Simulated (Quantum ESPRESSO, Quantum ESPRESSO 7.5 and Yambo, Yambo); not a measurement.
# Quasiparticle gap of TiO2 (1T monolayer) in Yambo

Aim: the G0W0 gap of TiO2 (1T monolayer) on PBE, step by step.

Main program and level: Quantum ESPRESSO 7.5 and Yambo 5.3.0; PBE and many-body steps on it, plane waves.

## 1. Starting point

The cell holds 3 atoms: 1 Ti and 2 O. Its edges and angles: a = 2.989 Å, b = 2.989 Å, c = 14.000 Å, α = 90.0°, β = 90.0°, γ = 120.0°. Vacuum lies along c.

The structure was relaxed with PBE. The runs that relaxed it are not among those shown.

## 2. Ground state

This step: Quantum ESPRESSO 7.5; DFT, PBE, plane waves, norm-conserving pseudopotentials.

The ground-state density comes first.

pw.in reads:

```
&control
  calculation = 'scf'
  prefix = 'x'
  outdir = 'o'
  pseudo_dir = 'pseudo'
/
&system
  ibrav = 0
  nat = 3
  ntyp = 2
  ecutwfc = 76.0
  nbnd = 17
  force_symmorphic = .true.
/
&electrons
  conv_thr = 1e-10
  electron_maxstep = 80
  mixing_beta = 0.5
/
ATOMIC_SPECIES
  Ti 47.867 Ti.upf
  O 15.999 O.upf
CELL_PARAMETERS angstrom
  2.9888465691 0.0000000002 0.0000000000
  -1.4944232848 2.5884170568 0.0000000000
  0.0000000000 0.0000000000 14.0000000000
ATOMIC_POSITIONS crystal
  Ti 0.0000000000 0.0000000000 0.5000000000
  O 0.3333333333 0.6666666667 0.5687162186
  O 0.6666666667 0.3333333333 0.4312837814
K_POINTS automatic
  12 12 1 0 0 0
```

On the command line:

```bash
> OMP_NUM_THREADS=1 mpirun -n 4 pw.x -nk 4 -in pw.in > pw.out
```

What it wrote:

```text
Program PWSCF v.7.5 starts

     This program is part of the open-source Quantum ESPRESSO suite
     for quantum simulation of materials; please cite
         "P. Giannozzi et al., J. Phys.:Condens. Matter 21 395502 (2009);
         "P. Giannozzi et al., J. Phys.:Condens. Matter 29 465901 (2017);
         "P. Giannozzi et al., J. Chem. Phys. 152 154105 (2020);
     in publications or presentations arising from this work. More details at
     Message from routine setup:
     using ibrav=0 with symmetry is DISCOURAGED, use correct ibrav instead

     G-vector sticks info

     bravais-lattice index     =            0
     lattice parameter (alat)  =       5.6481  a.u.
     unit-cell volume          =     730.9077 (a.u.)^3
     number of atoms/cell      =            3
     number of atomic types    =            2
     number of electrons       =        24.00
     number of Kohn-Sham states=           17
     kinetic-energy cutoff     =      76.0000  Ry
     charge density cutoff     =     304.0000  Ry
     scf convergence threshold =      1.0E-10
     mixing beta               =       0.5000
     number of iterations used =            8  plain     mixing
     Exchange-correlation= PBE
                           (   1   4   3   4   0   0   0)

     celldm(1)=   5.648101  celldm(2)=   0.000000  celldm(3)=   0.000000
     celldm(4)=   0.000000  celldm(5)=   0.000000  celldm(6)=   0.000000

     crystal axes: (cart. coord. in units of alat)
               a(1) = (   1.000000   0.000000   0.000000 )
               a(2) = (  -0.500000   0.866025   0.000000 )
               a(3) = (   0.000000   0.000000   4.684081 )

     reciprocal axes: (cart. coord. in units 2 pi/alat)
               b(1) = (  1.000000  0.577350 -0.000000 )
               b(2) = ( -0.000000  1.154701  0.000000 )
               b(3) = (  0.000000 -0.000000  0.213489 )
     Pseudo is Norm-conserving + core correction, Zval = 12.0
     Generated using ONCVPSP code by D. R. Hamann
     Using radial grid of 1586 points,  6 beta functions with:
     Pseudo is Norm-conserving + core correction, Zval =  6.0
     Generated using ONCVPSP code by D. R. Hamann
     Using radial grid of  936 points,  5 beta functions with:
     Ti               12.00    47.86700     Ti( 1.00)
     O                 6.00    15.99900     O ( 1.00)

     12 Sym. Ops., with inversion, found

   Cartesian axes

     site n.     atom                  positions (alat units)
         1        Ti     tau(   1) = (   0.0000000   0.0000000   2.3420406  )
         2        O      tau(   2) = (  -0.0000000   0.5773503   2.6639129  )
         3        O      tau(   3) = (   0.5000000   0.2886751   2.0201682  )

     number of k points=    19
                       cart. coord. in units 2pi/alat
        k(    1) = (   0.0000000   0.0000000   0.0000000), wk =   0.0138889
        k(    2) = (  -0.0000000   0.0962250   0.0000000), wk =   0.0833333
        k(    3) = (  -0.0000000   0.1924501   0.0000000), wk =   0.0833333
        k(    4) = (  -0.0000000   0.2886751   0.0000000), wk =   0.0833333
        k(    5) = (  -0.0000000   0.3849002   0.0000000), wk =   0.0833333
        k(    6) = (  -0.0000000   0.4811252   0.0000000), wk =   0.0833333
        k(    7) = (   0.0000000  -0.5773503   0.0000000), wk =   0.0416667
        k(    8) = (   0.0833333   0.1443376   0.0000000), wk =   0.0833333
        k(    9) = (   0.0833333   0.2405626   0.0000000), wk =   0.1666667
        k(   10) = (   0.0833333   0.3367877   0.0000000), wk =   0.1666667
     [... 7 further rows ...]
        k(   18) = (   0.2500000   0.5292377   0.0000000), wk =   0.1666667
        k(   19) = (   0.3333333   0.5773503   0.0000000), wk =   0.0277778

     Dense  grid:    65559 G-vectors     FFT dimensions: (  32,  32, 150)

     Initial potential from superposition of free atoms

     starting charge      23.9984, renormalised to      24.0000
     Starting wfcs are   18 randomized atomic wfcs

     per-process dynamical memory:    54.1 Mb

     Self-consistent Calculation

     iteration #  1     ecut=    76.00 Ry     beta= 0.50

     total energy              =    -184.62766612 Ry
     estimated scf accuracy    <       1.36451807 Ry

     iteration #  2     ecut=    76.00 Ry     beta= 0.50

     total energy              =    -184.03057522 Ry
     estimated scf accuracy    <       6.31826802 Ry

     iteration #  3     ecut=    76.00 Ry     beta= 0.50

     total energy              =    -185.19536678 Ry
     estimated scf accuracy    <       0.25475741 Ry

     iteration #  4     ecut=    76.00 Ry     beta= 0.50

     total energy              =    -185.16571373 Ry
     estimated scf accuracy    <       0.09235557 Ry

     iteration #  5     ecut=    76.00 Ry     beta= 0.50

     total energy              =    -185.18490027 Ry
     estimated scf accuracy    <       0.00553231 Ry

     iteration #  6     ecut=    76.00 Ry     beta= 0.50

     total energy              =    -185.18535113 Ry
     estimated scf accuracy    <       0.00049409 Ry

     iteration #  7     ecut=    76.00 Ry     beta= 0.50

     total energy              =    -185.18538685 Ry
     estimated scf accuracy    <       0.00003517 Ry

     iteration #  8     ecut=    76.00 Ry     beta= 0.50

     total energy              =    -185.18539500 Ry
     estimated scf accuracy    <       0.00000308 Ry

     iteration #  9     ecut=    76.00 Ry     beta= 0.50

     total energy              =    -185.18539535 Ry
     estimated scf accuracy    <       0.00000027 Ry

     iteration # 10     ecut=    76.00 Ry     beta= 0.50

     total energy              =    -185.18539535 Ry
     estimated scf accuracy    <       0.00000005 Ry

     iteration # 11     ecut=    76.00 Ry     beta= 0.50

     total energy              =    -185.18539536 Ry
     estimated scf accuracy    <          1.5E-09 Ry

     iteration # 12     ecut=    76.00 Ry     beta= 0.50

     total energy              =    -185.18539536 Ry
     estimated scf accuracy    <          1.3E-10 Ry

     iteration # 13     ecut=    76.00 Ry     beta= 0.50

     End of self-consistent calculation

          k = 0.0000 0.0000 0.0000 (  8179 PWs)   bands (ev):

   -59.7808 -36.0646 -35.7853 -35.7853 -20.8455 -19.0550  -7.1057  -7.1057
    -7.0955  -4.1203  -3.6620  -3.6620  -0.7337  -0.7337   0.9792   3.4722
     3.4722

          k =-0.0000 0.0962 0.0000 (  8179 PWs)   bands (ev):

   -59.7761 -36.0561 -35.8261 -35.7929 -20.7542 -19.1027  -7.1498  -7.0335
    -6.9986  -4.0667  -3.9206  -3.8156  -0.6343  -0.5677   0.9514   3.2229
     3.4278

          k =-0.0000 0.1925 0.0000 (  8163 PWs)   bands (ev):

   -59.7631 -36.0335 -35.9353 -35.8137 -20.5061 -19.2277  -7.2166  -6.8383
    -6.7343  -4.8082  -4.1518  -3.6653  -0.4639  -0.2089   0.8568   2.7754
     3.3284

          k =-0.0000 0.2887 0.0000 (  8172 PWs)   bands (ev):

     [... further k-points ...]

     highest occupied, lowest unoccupied level (ev):    -3.4883   -0.7337

!    total energy              =    -185.18539536 Ry
     estimated scf accuracy    <          3.1E-11 Ry

     The total energy is the sum of the following terms:
     one-electron contribution =    -787.43931700 Ry
     hartree contribution      =     395.04385101 Ry
     xc contribution           =     -34.11067301 Ry
     ewald contribution        =     241.32074364 Ry

     convergence has been achieved in  13 iterations

     XML data file, charge density, pseudopotentials, collected wavefunctions

=------------------------------------------------------------------------------=
   JOB DONE.
=------------------------------------------------------------------------------=
```

Elapsed: 12 s, on 4 MPI ranks of Arm Neoverse V1, shared host; peak memory 0.43 GiB; 47 s of CPU time.

This step gave:

```yaml
total_energy: -2519.5757 eV
gap: 2.755 eV
k_of_the_valence_top: 0.1667, 0.1667, 0
k_of_the_conduction_bottom: 0, 0, 0
least_direct_gap: 2.928 eV
```

The gap is indirect, with the least direct gap 0.17 eV higher.

## 3. Bands along the symmetry lines

The cheap functional maps the bands first; the places of the edges decide which points the dearer methods must see.

pw.in reads:

```
&control
  calculation = 'bands'
  prefix = 'x'
  outdir = 'o'
  pseudo_dir = 'pseudo'
/
&system
  ibrav = 0
  nat = 3
  ntyp = 2
  ecutwfc = 76.0
  nbnd = 18
  force_symmorphic = .true.
/
&electrons
  conv_thr = 1e-9
  electron_maxstep = 80
  diago_full_acc = .true.
  diago_thr_init = 5e-6
/
ATOMIC_SPECIES
  Ti 47.867 Ti.upf
  O 15.999 O.upf
CELL_PARAMETERS angstrom
  2.9888465691 0.0000000002 0.0000000000
  -1.4944232848 2.5884170568 0.0000000000
  0.0000000000 0.0000000000 14.0000000000
ATOMIC_POSITIONS crystal
  Ti 0.0000000000 0.0000000000 0.5000000000
  O 0.3333333333 0.6666666667 0.5687162186
  O 0.6666666667 0.3333333333 0.4312837814
K_POINTS crystal
  25
  0.00000000 0.00000000 0.00000000 1
  0.06250000 0.00000000 0.00000000 1
  0.12500000 0.00000000 0.00000000 1
  0.18750000 0.00000000 0.00000000 1
  0.25000000 0.00000000 0.00000000 1
  0.31250000 0.00000000 0.00000000 1
  0.37500000 0.00000000 0.00000000 1
  0.43750000 0.00000000 0.00000000 1
  0.50000000 0.00000000 0.00000000 1
  0.47916667 0.04166667 0.00000000 1
  0.45833333 0.08333333 0.00000000 1
  0.43750000 0.12500000 0.00000000 1
  0.41666666 0.16666666 0.00000000 1
  0.39583333 0.20833333 0.00000000 1
  0.37500000 0.25000000 0.00000000 1
  0.35416666 0.29166666 0.00000000 1
  0.33333333 0.33333333 0.00000000 1
  0.29166666 0.29166666 0.00000000 1
  0.25000000 0.25000000 0.00000000 1
  0.20833333 0.20833333 0.00000000 1
  0.16666666 0.16666666 0.00000000 1
  0.12500000 0.12500000 0.00000000 1
  0.08333333 0.08333333 0.00000000 1
  0.04166667 0.04166667 0.00000000 1
  0.00000000 0.00000000 0.00000000 1
```

What it wrote:

```text
[banner, memory and clock lines left out]
Program PWSCF v.7.5 starts

     Atomic positions and unit cell read from directory:
     o/x.save/

     Message from routine setup:
     using ibrav=0 with symmetry is DISCOURAGED, use correct ibrav instead

     G-vector sticks info

     bravais-lattice index     =            0
     lattice parameter (alat)  =       5.6481  a.u.
     unit-cell volume          =     730.9077 (a.u.)^3
     number of atoms/cell      =            3
     number of atomic types    =            2
     number of electrons       =        24.00
     number of Kohn-Sham states=           18
     kinetic-energy cutoff     =      76.0000  Ry
     charge density cutoff     =     304.0000  Ry
     Exchange-correlation= PBE
                           (   1   4   3   4   0   0   0)

     celldm(1)=   5.648101  celldm(2)=   0.000000  celldm(3)=   0.000000
     celldm(4)=   0.000000  celldm(5)=   0.000000  celldm(6)=   0.000000

     crystal axes: (cart. coord. in units of alat)
               a(1) = (   1.000000   0.000000   0.000000 )
               a(2) = (  -0.500000   0.866025   0.000000 )
               a(3) = (   0.000000   0.000000   4.684081 )

     reciprocal axes: (cart. coord. in units 2 pi/alat)
               b(1) = (  1.000000  0.577350 -0.000000 )
               b(2) = ( -0.000000  1.154701  0.000000 )
               b(3) = (  0.000000 -0.000000  0.213489 )
     Pseudo is Norm-conserving + core correction, Zval = 12.0
     Generated using ONCVPSP code by D. R. Hamann
     Using radial grid of 1586 points,  6 beta functions with:
     Pseudo is Norm-conserving + core correction, Zval =  6.0
     Generated using ONCVPSP code by D. R. Hamann
     Using radial grid of  936 points,  5 beta functions with:
     Ti               12.00    47.86700     Ti( 1.00)
     O                 6.00    15.99900     O ( 1.00)

     12 Sym. Ops., with inversion, found

   Cartesian axes

     site n.     atom                  positions (alat units)
         1        Ti     tau(   1) = (   0.0000000   0.0000000   2.3420406  )
         2        O      tau(   2) = (  -0.0000000   0.5773503   2.6639129  )
         3        O      tau(   3) = (   0.5000000   0.2886751   2.0201682  )

     number of k points=    25
                       cart. coord. in units 2pi/alat
        k(    1) = (   0.0000000   0.0000000   0.0000000), wk =   0.0800000
        k(    2) = (   0.0625000   0.0360844   0.0000000), wk =   0.0800000
        k(    3) = (   0.1250000   0.0721688   0.0000000), wk =   0.0800000
[...]
[... 13 further rows ...]
        k(   24) = (   0.0416667   0.0721688   0.0000000), wk =   0.0800000
        k(   25) = (   0.0000000   0.0000000   0.0000000), wk =   0.0800000

     Dense  grid:    65559 G-vectors     FFT dimensions: (  32,  32, 150)

     The potential is recalculated from file :
     o/x.save/charge-density

     Starting wfcs are   18 randomized atomic wfcs

     Band Structure Calculation

     End of band structure calculation

          k = 0.0000 0.0000 0.0000 (  8179 PWs)   bands (ev):

   -59.7809 -36.0646 -35.7853 -35.7853 -20.8455 -19.0550  -7.1057  -7.1057
    -7.0955  -4.1203  -3.6620  -3.6620  -0.7337  -0.7337   0.9792   3.4722
     3.4722   3.8852

          k = 0.0625 0.0361 0.0000 (  8163 PWs)   bands (ev):

   -59.7782 -36.0598 -35.8085 -35.7897 -20.7936 -19.0822  -7.1323  -7.0646
[...]
3.4465   3.9944

          k = 0.1250 0.0722 0.0000 (  8157 PWs)   bands (ev):

[...]
3.3806   4.3086

[...]
k = 0.0417 0.0722 0.0000 (  8165 PWs)   bands (ev):

[...]
3.4326   4.0314

          k = 0.0000 0.0000 0.0000 (  8179 PWs)   bands (ev):

   -59.7809 -36.0646 -35.7853 -35.7853 -20.8455 -19.0550  -7.1057  -7.1057
    -7.0955  -4.1203  -3.6620  -3.6620  -0.7337  -0.7337   0.9792   3.4722
     3.4722   3.8852

     XML data file, pseudopotentials, collected wavefunctions
```

Elapsed: 5.9 s, on 4 MPI ranks; peak memory 0.35 GiB; 23 s of CPU time.

Numbers from this step:

| Property | Result |
| --- | --- |
| gap | 2.755 eV |
| k of the valence top | 0.1667, 0.1667, 0 |
| k of the conduction bottom | 0, 0, 0 |
| least direct gap | 2.928 eV |

The gap is 2.755 eV, as in the run before at this level.

Electronic bands along the path, in eV, zero at the top of the highest filled band:

```csv
point,band 9,band 10,band 11,band 12,band 13,band 14,band 15,band 16
Γ,-3.61,-0.63,-0.17,-0.17,2.75,2.75,4.47,6.96
halfway,-2.96,-2.01,-0.99,-0.03,3.15,3.61,4.18,5.99
M,-2.53,-1.65,-1.20,-0.62,3.01,3.80,3.86,6.39
halfway,-1.99,-1.92,-1.45,-0.72,3.06,3.87,3.94,6.38
K,-2.76,-1.40,-1.40,-1.05,2.96,4.03,4.03,6.35
halfway,-2.82,-1.89,-1.48,0.00,3.46,3.58,4.06,6.13
Γ,-3.61,-0.63,-0.17,-0.17,2.75,2.75,4.47,6.96
```

## 4. Empty states on the mesh, 9×9×1 mesh, 42 bands

The sums over transitions need many empty states on a uniform mesh; this step solves for them.

pw.in reads:

```
&control
  calculation = 'nscf'
  prefix = 'x'
  outdir = 'o'
  pseudo_dir = 'pseudo'
/
&system
  ibrav = 0
  nat = 3
  ntyp = 2
  ecutwfc = 76.0
  nbnd = 42
  force_symmorphic = .true.
/
&electrons
  conv_thr = 1e-9
  electron_maxstep = 80
  diago_full_acc = .true.
  diago_thr_init = 5e-6
/
ATOMIC_SPECIES
  Ti 47.867 Ti.upf
  O 15.999 O.upf
CELL_PARAMETERS angstrom
  2.9888465691 0.0000000002 0.0000000000
  -1.4944232848 2.5884170568 0.0000000000
  0.0000000000 0.0000000000 14.0000000000
ATOMIC_POSITIONS crystal
  Ti 0.0000000000 0.0000000000 0.5000000000
  O 0.3333333333 0.6666666667 0.5687162186
  O 0.6666666667 0.3333333333 0.4312837814
K_POINTS automatic
  9 9 1 0 0 0
```

What it wrote:

```text
[banner, memory and clock lines left out]
Program PWSCF v.7.5 starts

     Atomic positions and unit cell read from directory:
     o/x.save/

     Message from routine setup:
     using ibrav=0 with symmetry is DISCOURAGED, use correct ibrav instead

     G-vector sticks info

     bravais-lattice index     =            0
     lattice parameter (alat)  =       5.6481  a.u.
     unit-cell volume          =     730.9077 (a.u.)^3
     number of atoms/cell      =            3
     number of atomic types    =            2
     number of electrons       =        24.00
     number of Kohn-Sham states=           42
     kinetic-energy cutoff     =      76.0000  Ry
     charge density cutoff     =     304.0000  Ry
     Exchange-correlation= PBE
                           (   1   4   3   4   0   0   0)

     celldm(1)=   5.648101  celldm(2)=   0.000000  celldm(3)=   0.000000
     celldm(4)=   0.000000  celldm(5)=   0.000000  celldm(6)=   0.000000

     crystal axes: (cart. coord. in units of alat)
               a(1) = (   1.000000   0.000000   0.000000 )
               a(2) = (  -0.500000   0.866025   0.000000 )
               a(3) = (   0.000000   0.000000   4.684081 )

     reciprocal axes: (cart. coord. in units 2 pi/alat)
               b(1) = (  1.000000  0.577350 -0.000000 )
               b(2) = ( -0.000000  1.154701  0.000000 )
               b(3) = (  0.000000 -0.000000  0.213489 )
     Pseudo is Norm-conserving + core correction, Zval = 12.0
     Generated using ONCVPSP code by D. R. Hamann
     Using radial grid of 1586 points,  6 beta functions with:
     Pseudo is Norm-conserving + core correction, Zval =  6.0
     Generated using ONCVPSP code by D. R. Hamann
     Using radial grid of  936 points,  5 beta functions with:
     Ti               12.00    47.86700     Ti( 1.00)
     O                 6.00    15.99900     O ( 1.00)

     12 Sym. Ops., with inversion, found

   Cartesian axes

     site n.     atom                  positions (alat units)
         1        Ti     tau(   1) = (   0.0000000   0.0000000   2.3420406  )
         2        O      tau(   2) = (  -0.0000000   0.5773503   2.6639129  )
         3        O      tau(   3) = (   0.5000000   0.2886751   2.0201682  )

     number of k points=    12
                       cart. coord. in units 2pi/alat
        k(    1) = (   0.0000000   0.0000000   0.0000000), wk =   0.0246914
        k(    2) = (  -0.0000000   0.1283001   0.0000000), wk =   0.1481481
        k(    3) = (  -0.0000000   0.2566001   0.0000000), wk =   0.1481481
[...]
k(   11) = (   0.2222222   0.5132002   0.0000000), wk =   0.2962963
        k(   12) = (   0.3333333   0.5773503   0.0000000), wk =   0.0493827

     Dense  grid:    65559 G-vectors     FFT dimensions: (  32,  32, 150)

     The potential is recalculated from file :
     o/x.save/charge-density

     Starting wfcs are   18 randomized atomic wfcs +   24 random wfcs

     Band Structure Calculation

     End of band structure calculation

          k = 0.0000 0.0000 0.0000 (  8179 PWs)   bands (ev):

   -59.7809 -36.0646 -35.7853 -35.7853 -20.8455 -19.0550  -7.1057  -7.1057
    -7.0955  -4.1203  -3.6620  -3.6620  -0.7337  -0.7337   0.9792   3.4722
     3.4722   3.8852   4.5525   5.2014   7.1140   7.5650   9.0378  11.3085
[...]
26.6218  26.6465

          k =-0.0000 0.1283 0.0000 (  8165 PWs)   bands (ev):

[...]
25.1925  25.2682

          k =-0.0000 0.2566 0.0000 (  8168 PWs)   bands (ev):

[...]
14.1173  14.7359  15.7382  17.1881  17.7332  18.7242  18.8723  19.0133
    20.2050  20.6786  21.0003  21.1384  22.3560  22.6380  22.9554  23.2459
    23.4969  23.8800

          k =-0.0000 0.3849 0.0000 (  8178 PWs)   bands (ev):

     [... further k-points ...]

     highest occupied, lowest unoccupied level (ev):    -3.5135   -0.7337

     XML data file, pseudopotentials, collected wavefunctions
```

The job ended after 6.1 s (4 MPI ranks; peak memory 0.43 GiB; 24 s of CPU time).

Numbers from this step:

* gap: 2.780 eV
* k of the valence top: 0.1111, 0.2222, 0
* k of the conduction bottom: 0, 0, 0
* least direct gap: 2.928 eV
* k points computed: 12
* lowest point of the top converged band, above the valence top: 26.04 eV

On this mesh the gap is 2.780 eV.

[end of part 1 of 2]

[Paths, hosts, dates, memory and timing lines, banners, echoed tables and standing remarks are left out of the program output.]

[Logs are printed without paths, hosts, clocks, repeated set-up lines and the standing remarks that a program may print on its own settings, such as how far it seeks lower states.]

[Runs of the session that timed out or met a known fault of the program may be left out.]

[Hosts, paths, dates, database ids (printed as entryN), source tags and the programs' standing remarks are cut or masked in the printed files.]
